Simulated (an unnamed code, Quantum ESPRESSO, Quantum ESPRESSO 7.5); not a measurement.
# Band edges of 1T-NiSTe, 1 layer under strain

Wanted: deformation of the bands of 1T-NiSTe, 1 layer, driven from Python.

Main program and level: Quantum ESPRESSO 7.5; plane-wave DFT, PBE, GBRV ultrasoft pseudopotentials (geometry by the unnamed code with PAW datasets; geometry under PBE).

Report form: the programs' logs are mostly left out.

### Step 1. The starting structure

The cell holds 3 atoms: 1 Te, 1 Ni and 1 S. Its edges and angles: a = 3.565 Å, b = 3.565 Å, c = 17.341 Å, α = 90.0°, β = 90.0°, γ = 120.0°. It derives from NiSTe. Vacuum lies along c.

This sheet is a model structure: its symmetry is held, and its stability is not tested here.

### Step 2. Relaxation with the unnamed code

A relaxation in the unnamed code fixes the structure of this slab for the runs on it.

File input.yaml:

```yaml
crystal:
  lattice:
    - [3.565, 0.0, 0.0]
    - [-1.7825, 3.0873805645, 0.0]
    - [0.0, 0.0, 17.3414405519]
  atoms:
    - { symbol: Te, position: [0.6666666667, 0.3333333333, 0.4324900217] }
    - { symbol: Ni, position: [0.0, 0.0, 0.5159325336] }
    - { symbol: S, position: [0.3333333333, 0.6666666667, 0.5675099783] }
kpoints:
  mp_grid: { grid: [12, 12, 1] }
hamiltonian:
  xc: pbe
scf:
  occupations: { method: fermi_dirac, width: 0.05 }
  convergence: { dr2_threshold: 1.0e-08 }
efield:
  axis: 3
  dipole_correction: true
  ramp_position: 0.97
  ramp_width: 0.04
relax:
  f_tol: 0.01
  cell: { fix: [c, alpha, beta] }
output:
  write_potential: true
  write_density: true
  volumetric_format: npy
```

Started as:

```console
$ dft run input.yaml --threads 2 --pin off --max-ram 4096MiB --backend cpu --events-out ev --progress --plain --runs-dir out
```

Wall time 23 s (2 threads of Arm Neoverse V2, shared host); peak memory 0.45 GiB.

Step by step:

| step | energy less that of the first step (eV) | largest force component (eV/Å) | pressure (GPa) | volume (Å³) |
| --- | --- | --- | --- | --- |
| 1 | 0.0000 | 1.1858 | 1.59 | 190.87 |
| 2 | -0.1057 | 0.3574 | 0.06 | 188.63 |
| 3 | -0.1148 | 0.0957 | -0.02 | 186.12 |
| 4 | -0.1153 | 0.0418 | 0.02 | 186.18 |
| 5 | -0.1158 | 0.0078 | 0.05 | 187.04 |
| 6 | -0.1160 | 0.0034 | -0.01 | 188.18 |
| 7* | -0.1158 | 0.0034 | -0.01 | 188.18 |

Relaxation steps marked * repeat the geometry before them on a plane-wave basis chosen anew for their cell, so energy and pressure can jump there.

Forces are held to the 6 operations that the run works with; a distortion that breaks them can't arise in this run.

| cell as run | before | after | change |
| --- | --- | --- | --- |
| a (Å) | 3.565 | 3.540 | -0.7 % |
| b (Å) | 3.565 | 3.540 | -0.7 % |

The atoms that moved most (Å, along periodic axes as changes of fractional coordinates times the final cell, across vacuum about the mean position):

| atom | dx | dy | dz | length |
| --- | --- | --- | --- | --- |
| S3 | 0.000 | 0.000 | 0.141 | 0.141 |
| Te1 | 0.000 | 0.000 | -0.103 | 0.103 |
| Ni2 | 0.000 | 0.000 | -0.037 | 0.037 |

The relaxed structure:

```
Te Ni S
1.0
     3.53984    0.00000    0.00000
    -1.76992    3.06559    0.00000
     0.00000    0.00000   17.34144
Te Ni S
1 1 1
Direct
  0.66667 0.33333 0.42652
  0.00000 0.00000 0.51378
  0.33333 0.66667 0.57563
```

This step gave:

- free energy: -13722.1404 eV
- energy at zero smearing: -13722.1319 eV
- smearing term TS: 0.01704 eV
- Fermi energy: -0.1255 eV
- symmetry operations: 6
- work function of the upper face: 5.856 eV
- work function of the lower face: 4.383 eV
- dipole along the normal: -0.08837 e·Å

### Step 3. The script

Under ESM bc1 levels count from the vacuum, or from the mean of the two vacuum levels where the sheet has a dipole, so band edges at unlike strains can be compared.

Level of this step: plane-wave DFT, PBE, GBRV ultrasoft pseudopotentials (Quantum ESPRESSO 7.5).

File run.py:

```python
import json
import numpy as np
from ase import Atoms
from ase.calculators.espresso import Espresso, EspressoProfile

profile = EspressoProfile(command='mpirun -n 2 pw.x -nk 2', pseudo_dir='../pseudo')
pseudopotentials = {'Ni': 'ni_pbe_v1.4.uspp.F.UPF', 'S': 's_pbe_v1.4.uspp.F.UPF', 'Te': 'te_pbe_v1.uspp.F.UPF'}
system = {'ecutwfc': 40, 'ecutrho': 200, 'occupations': 'smearing', 'smearing': 'fd', 'degauss': 0.002}


def calculator(name, kpts, **extra):
    data = dict(control=dict(tprnfor=True, verbosity='high', disk_io='none'),
                system=system | extra,
                electrons=dict(conv_thr=1e-09, mixing_beta=0.4, mixing_mode='plain',
                               electron_maxstep=100))
    return Espresso(profile=profile, directory=name, pseudopotentials=pseudopotentials, kpts=kpts, input_data=data)


def centre(atoms):
    z = atoms.positions[:, 2]
    atoms.positions[:, 2] -= (z.max() + z.min()) / 2  # ESM wants the slab about z = 0
    return atoms

sheet = Atoms(
    ['Te', 'Ni', 'S'],
    scaled_positions=[
        [0.6666666667, 0.3333333333, 0.4265218427],
        [0.0000000000, 0.0000000000, 0.5137785268],
        [0.3333333333, 0.6666666667, 0.5756321641]],
    cell=[
        [3.539841827322, 0.000000000000, 0.000000000000],
        [-1.769920913661, 3.065592947839, 0.000000000000],
        [0.000000000000, 0.000000000000, 17.341440551900]],
    pbc=True)

rows = []
for strain in [-0.03, -0.015, 0.0, 0.015, 0.03]:
    atoms = sheet.copy()
    atoms.set_cell(sheet.cell.array * [[1 + strain], [1 + strain], [1]], scale_atoms=True)
    atoms = centre(atoms)
    atoms.calc = calculator(f's{strain:+.3f}', (12, 12, 1), assume_isolated='esm', esm_bc='bc1', nbnd=19)
    energy = atoms.get_potential_energy()
    levels = np.array([atoms.calc.get_eigenvalues(kpt=i) for i in range(len(atoms.calc.get_ibz_k_points()))])
    top, bottom = levels[:, 14].max(), levels[:, 15].min()
    direct = (levels[:, 15] - levels[:, 14]).min()
    rows.append([strain, energy, top, bottom, direct])
    print(f'strain {strain:+.3f}: E = {energy:.5f} eV, valence top {top:.3f}, conduction bottom {bottom:.3f}, '
          f'gap {bottom - top:.3f}, least direct gap {direct:.3f} eV')

x, energy, top, bottom, direct = np.array(rows).T
area = np.linalg.norm(np.cross(*sheet.cell[:2]))
stiffness = np.polyfit(x, energy, 2)[0] / area * 16.0218  # C11 + C12, heights clamped
print(f'valence and conduction edges move by {np.polyfit(x, top, 1)[0]:.2f} and {np.polyfit(x, bottom, 1)[0]:.2f} eV per unit biaxial strain')
print(f'C11 + C12 with clamped heights: {stiffness:.1f} N/m')
json.dump(dict(rows=rows, stiffness=stiffness), open('result.json', 'w'))
```

Started as:

```console
$ OMP_NUM_THREADS=1 python run.py
```

Numbers from this step:

* biaxial stiffness: 118.0 N/m

Band edge from the vacuum level against biaxial strain:

| biaxial strain (%) | valence top (eV) | conduction bottom (eV) |
| --- | --- | --- |
| -3.00 | -4.59 | -5.27 |
| -1.50 | -4.71 | -5.26 |
| 0.00 | -4.82 | -5.26 |
| 1.50 | -4.93 | -5.26 |
| 3.00 | -5.04 | -5.26 |

The gap by biaxial strain:

| biaxial strain (%) | on the mesh (eV) | least direct (eV) |
| --- | --- | --- |
| -3.00 | -0.682 | 0.797 |
| -1.50 | -0.558 | 0.798 |
| 0.00 | -0.441 | 0.731 |
| 1.50 | -0.332 | 0.662 |
| 3.00 | -0.229 | 0.598 |

Table of energy over the lowest by biaxial strain:

| biaxial strain (%) | energy over the lowest (meV) |
| --- | --- |
| -3.00 | 91.8 |
| -1.50 | 25.9 |
| 0.00 | 0 |
| 1.50 | 9.51 |
| 3.00 | 51.8 |

### Step 4. The script: PBE, SSSP efficiency

Level of this step: plane-wave DFT, PBE, SSSP efficiency pseudopotentials (Quantum ESPRESSO 7.5).

run.py, as its differences from the input of step 3:

```diff
@@ -6,4 +6,4 @@
 profile = EspressoProfile(command='mpirun -n 2 pw.x -nk 2', pseudo_dir='../pseudo')
-pseudopotentials = {'Ni': 'ni_pbe_v1.4.uspp.F.UPF', 'S': 's_pbe_v1.4.uspp.F.UPF', 'Te': 'te_pbe_v1.uspp.F.UPF'}
-system = {'ecutwfc': 40, 'ecutrho': 200, 'occupations': 'smearing', 'smearing': 'fd', 'degauss': 0.002}
+pseudopotentials = {'Ni': 'ni_pbe_v1.4.uspp.F.UPF', 'S': 's_pbe_v1.4.uspp.F.UPF', 'Te': 'Te_pbe_v1.uspp.F.UPF'}
+system = {'ecutwfc': 45, 'ecutrho': 360, 'occupations': 'smearing', 'smearing': 'fd', 'degauss': 0.002}
```

Started as:

```console
$ OMP_NUM_THREADS=1 python run.py
```

This step gave:

* biaxial stiffness: 118.3 N/m

Table of band edge from the vacuum level by biaxial strain:

| biaxial strain (%) | valence top (eV) | conduction bottom (eV) |
| --- | --- | --- |
| -3.00 | -4.59 | -5.27 |
| -1.50 | -4.71 | -5.26 |
| 0.00 | -4.82 | -5.26 |
| 1.50 | -4.93 | -5.26 |
| 3.00 | -5.03 | -5.26 |

The gap by biaxial strain:

| biaxial strain (%) | on the mesh (eV) | least direct (eV) |
| --- | --- | --- |
| -3.00 | -0.682 | 0.797 |
| -1.50 | -0.558 | 0.798 |
| 0.00 | -0.440 | 0.731 |
| 1.50 | -0.332 | 0.662 |
| 3.00 | -0.228 | 0.598 |

Energy over the lowest against biaxial strain:

| biaxial strain (%) | energy over the lowest (meV) |
| --- | --- |
| -3.00 | 91.7 |
| -1.50 | 25.8 |
| 0.00 | 0 |
| 1.50 | 9.93 |
| 3.00 | 52.4 |

### Step 5. The arithmetic

Under equal strain ε in the plane, E = A (C11 + C12) ε². From the points at ±1.5 %: d²E/dε² = (25.95 + 9.51 − 2 × 0.00) meV / 0.015² = 158 eV, and 158/(2 × 10.852 Å²) × 16.02 = 116 N/m.

### Step 6. Results

```yaml
c11_c12_heights_clamped_pbe_gbrv_ultrasoft: 118 N/m
c11_c12_heights_clamped_pbe_sssp_efficiency: 118 N/m
```

In words: The sheet's biaxial stiffness comes to 118 N/m (PBE, GBRV ultrasoft). The bands overlap at every strain: the sheet is a metal, and edges by band count are no gaps. Heights are clamped under strain, which makes a sheet with several atomic planes too stiff. Semilocal gaps are too small. The sheet carries a dipole, so the two faces have unlike vacuum levels and the zero lies between them. Spin-orbit coupling is left out; depending on the atoms that carry the levels of interest, it can split and shift them by tens to hundreds of meV.

[Logs are printed without paths, hosts, clocks, repeated set-up lines and the standing remarks that a program may print on its own settings, such as how far it seeks lower states.]

[Hosts, paths, dates, database ids (printed as entryN), source tags and the programs' standing remarks are cut or masked in the printed files.]

[Maps of the electrostatic potential energy from the unnamed code leave out the sawtooth potential of an applied field or a dipole correction, so their vacuum need not be flat; planar profiles and work functions include it.]
